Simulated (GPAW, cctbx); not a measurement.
# RbTi2: deformation density and structure factors from DFT

Question: by how much does bonding change the X-ray structure factors of RbTi2, how firmly does DFT give the change, and what does a routine refinement make of it?

The start was made by putting kin elements into a known structure type; the compound need not exist, or be stable, in this form. All numbers below are calculated.

**1. Find the equilibrium geometry**

The density hangs on the geometry, so cell and atoms are relaxed first, with the symmetry held. The cutoff is set higher than for the density because stress converges slowly with plane waves.

Settings: GPAW 26.7.0, PBE, 570 eV, 5×4×4 k-points (along the axes of the calculation cell), Fermi–Dirac width 0.1 eV, BFGS to 0.03 eV/Å.

```text
cell
1.0
     0.000000000    0.000000000    3.934000000
     5.653000000    0.000000000    0.000000000
     0.000000000    5.653000000    0.000000000
Rb Ti
1 2
Direct
0.000000000 0.000000000 0.000000000
0.500000000 0.000000000 0.500000000
0.500000000 0.500000000 0.000000000
```

```console
$ OMP_NUM_THREADS=1 mpirun -n 4 gpaw python run.py > gpaw.log
```

```text
BFGS:    0       -6.505699        0.950611
BFGS:    1       -6.539472        0.933773
BFGS:    2       -6.859343        0.697377
BFGS:    3       -7.049567        0.346627
...
BFGS:   24      -11.510371        0.250951
BFGS:   25      -11.522824        0.039956
BFGS:   26      -11.523498        0.006465
cell  7.1295 3.6274 3.6274  90.00 90.00 90.00
volume 93.812 A^3, largest force 0.000 eV/A, largest stress 0.03 GPa
```

The cell moved far, while the k-mesh and basis were chosen for the start, so the final shape may be somewhat biased.

After 26 steps the volume has changed by -25.4 % and the energy by -5.018 eV; the largest stress left is 0.03 GPa. It took 2.3 min on 4 cores of Intel(R) Xeon(R) Platinum 8488C (Sapphire Rapids) (shared host), peak memory 1 GiB.

Relaxed structure: P4/mmm (no. 123), a = 3.6274 Å, b = 3.6274 Å, c = 7.1295 Å, α = 90.00°, β = 90.00°, γ = 90.00°.

```
atom  mult.  x    y    z
 Rb1      1  0    0    0
 Ti1      2  0  1/2  1/2
```

**2. Density and charge transfer**

X-rays see the whole electron density, so the PAW density is rebuilt with its core regions. Subtracting spherical free atoms from the same code cancels the cores and leaves the deformation density Δρ, the part due to bonding.

Settings: PBE, 450 eV, 7×7×4 k-points (along the axes of the calculation cell), Fermi–Dirac width 0.1 eV; primitive cell of 3 atoms.

```console
$ OMP_NUM_THREADS=1 mpirun -n 4 gpaw python run.py > gpaw.log
```

```text
|iter:   1|       0s |  -12.775358 | -0.17 |       |
|iter:   2|       0s |  -12.329893 | -1.66 | -1.12 |
|iter:   3|       1s |  -11.352576 | -0.92 | -1.20 |
...
|iter:   9|       4s |  -11.309108c| -6.17 | -4.06c|
|iter:  10|       4s |  -11.309108c| -7.16 | -4.59c|
|iter:  11|       4s |  -11.309107c| -7.79c| -5.35c|
```

```text
grid (36, 36, 70)  electrons 81.000  moved by bonding 0.659 e
deformation density beyond 0.5 A of the nuclei: max 0.083, min -0.150 e/A^3
atom        x       y       z   Voronoi charge  moment
Rb1    0.0000  0.0000  0.0000      0.240       0.00
Ti2    0.0000  0.5000  0.5000     -0.120       0.00
Ti3    0.5000  0.0000  0.5000     -0.120       0.00
mean inner potential of superposed free atoms 14.211 V
total magnetic moment 0.000 muB
```

Deformation density in a plane through the shortest contact of the Ti atom at the origin, in 0.01 e/Å³ (clipped at ±99); x from -1.6 to 4.2 Å, y from 2.4 down to -2.4 Å:

```text
  5   4   5  -5   .   .   4   5   5   4   .   .  -5   5   4   5
  3   4   2  -2   5  -2   1   3   3   1  -2   5  -2   2   4   3
  3   4   3   3   6   4   2   3   3   2   4   6   3   3   4   3
  4   4   4   4   5   4   3   4   4   3   4   5   4   4   4   4
  3   4   3   2   6   3   2   3   3   2   3   6   2   3   4   3
  4   4   3  -7   . -12   1   3   3   1 -12   .  -7   3   4   4
  6   5   6   .   .   .   6   5   5   6   .   .   2   6   5   6
  3   3   2  -7   . -12   1   4   4   1 -12   .  -7   2   3   3
  2   3   2   2   6   3   2   3   3   2   3   6   2   2   3   2
  4   4   3   3   4   4   4   4   4   4   4   4   3   3   4   4
  3   4   3   3   5   4   3   4   4   3   4   5   3   3   4   3
  2   3   2  -2   5  -2   1   3   3   1  -2   5  -2   2   3   2
  5   4   5  -6   .   .   4   5   5   4   .   .  -6   5   4   5
```

Atoms in or within 0.15 Å of the plane: Ti (0.0, 0.0), Ti (2.6, 0.0) Å. Dots mark points within about 0.45 Å of a nucleus; large values next to them are atomic features.

Ti gains most (-0.12 e) and Rb loses most (+0.24 e), as electronegativity suggests. Along the shortest contact from the Ti atom at the map's origin, Ti–Ti at 2.56 Å, Δρ is +0.04 e/Å³ at the midpoint and highest, +0.06, 1.87 Å from Ti (points within 0.5 Å of a nucleus left out): little piles up between the atoms. Point values carry grid noise of about 0.01 e/Å³. The run needed 11 iterations, 9.9 s.

**3. From the density to structure factors**

The Fourier components of Δρ, added to those of the free atoms, give the static X-ray structure factors; the Mott–Bethe relation turns them into the Fourier components V of the potential that fast electrons feel.

```text
static structure factors of the conventional cell: F in electrons, V (Mott-Bethe) in volts
   h  k  l      d  |F| table  |F| free   |F| DFT   change   |V| free  |V| DFT  change %
   0  0  1  7.1295     5.851     5.888     6.356    0.468     2.762    1.599    -42.1
   1  0  0  3.6274    32.237    32.244    32.232   -0.012     3.057    3.065      0.3
   0  0  2  3.5648    68.057    68.045    68.238    0.193     8.043    7.924     -1.5
   1  0  1  3.2330    31.469    31.471    31.459   -0.013     2.824    2.830      0.2
   1  1  0  2.5650     2.801     2.690     2.226   -0.464     1.385    1.535     10.8
   1  0  2  2.5425    29.521    29.525    29.575    0.050     2.361    2.345     -0.7
   1  1  1  2.4135    60.694    60.592    60.313   -0.278     5.808    5.888      1.4
   0  0  3  2.3765     2.571     2.456     2.734    0.278     1.254    1.177     -6.1
   1  1  2  2.0820     2.137     2.038     2.021   -0.017     1.051    1.055      0.3
   1  0  3  1.9879    27.082    27.091    27.121    0.030     1.913    1.907     -0.3
   2  0  0  1.8137    53.794    53.746    53.516   -0.231     4.380    4.417      0.8
   0  0  4  1.7824    53.339    53.295    53.521    0.226     4.300    4.265     -0.8
   2  0  1  1.7577     1.474     1.421     1.255   -0.166     0.842    0.867      3.0
   1  1  3  1.7433    52.754    52.715    52.831    0.116     4.200    4.183     -0.4
```

The largest X-ray change is +0.47 e on 001, 7.9 % of |F|. For electrons V goes as (Z − F)/g², so a change of F counts against Z − F, which is small at low angle and wherever the atoms' terms cancel: |V| of 001 moves by -42.1 % (2.76 to 1.60 V) against +7.9 % in |F|. The last three rows still change by up to 0.23 e; the table stops while the angles are still low. The tabulated Hartree–Fock atoms differ from the free DFT atoms by up to 0.12 e, so the choice of reference atom matters too.

**4. The functional ladder**

The same geometry is run with other functionals, to see whether the bonding signal is larger than the spread between approximations. Free atoms are LDA for LDA and PBE otherwise. Any other changed setting is in the row's label.

```csv
run,ΔF 001 (e),ΔF 110 (e),ΔF 111 (e),q(Ti) (e),moved (e),time
PBE,+0.468,-0.464,-0.278,-0.120,0.659,9.9 s
LDA,+0.463,-0.425,-0.261,-0.115,0.631,9.6 s
RPBE,+0.477,-0.487,-0.277,-0.125,0.690,9.8 s
```

At the base's settings ΔF(001) spans +0.463 to +0.477 e, a spread of 3 % of the PBE value; over the three listed reflections the spread is at most 13 %, so sign and size hold across the functionals. Times are from shared hosts.

**5. Refining ordinary atoms against data with bonding**

Routine crystallography fits spherical atoms. To see the bias, intensities are simulated from tabulated atoms plus the DFT change ΔF, so that bonding alone can misfit (4250 reflections of the full sphere, merged to the counts below, to 0.45 Å, 1.5 % proportional noise plus counting noise, assumed isotropic U as listed, Δρ smeared by the mean U) and refined with cctbx over different ranges.

```csv
range,data,R1,GooF,U Rb1 (true 0.0047),U Ti1 (true 0.0057),largest shift (Å),"Δρ max, min (e/Å³)"
all data,371,0.0046,1.16,0.0047,0.0057,0.0000,"0.28, -0.25"
"low resolution, d > 0.84",76,0.0048,1.56,0.0046,0.0057,0.0000,"0.13, -0.11"
"high order, d < 0.75",273,0.0044,1.01,0.0047,0.0057,0.0000,"0.20, -0.18"
"occupancies free, d > 0.7",119,0.0047,1.28,0.0047,0.0056,0.0000,"0.22, -0.11"
```

With all data GooF is 1.16, diluted by the many high-angle data; the misfit shows at low resolution; the top residual peak lies 1.90 Å from Ti and 1.90 Å from Ti. No U is off by more than 3 s.u. at low resolution. Symmetry fixes every coordinate, so the shifts are zero by construction. With Rb1 held at 1 and the scale free, the other occupancies refine to Ti1 0.994(0.001), on sites that are all full: they absorb part of the misfit, and only ratios to the fixed site mean anything.

**6. Answer**

Bonding moves 0.66 e in the primitive cell of RbTi2 and changes the structure factors of the conventional cell in the table above by at most 0.47 e (001, 7.9 %), and among reflections above 2 % of the strongest by up to 17.2 % (110). The shortest bond, Ti–Ti, has Δρ = +0.04 e/Å³ at its midpoint. At the base's settings ΔF(001) spans +0.463 to +0.477 e, a spread of 3 % of the PBE value; over the three listed reflections the spread is at most 13 %, so sign and size hold across the functionals. With all data GooF is 1.16, diluted by the many high-angle data. Limits: static density, frozen cores, no spin–orbit coupling.

[Outputs are excerpts: Python notices, other lines and further rows are left out; steps that failed or that the build refused (PBEsol, TPSS) are not shown.]

[Logs are printed without paths, hosts, clocks, repeated set-up lines and the standing remarks that a program may print on its own settings, such as how far it seeks lower states.]
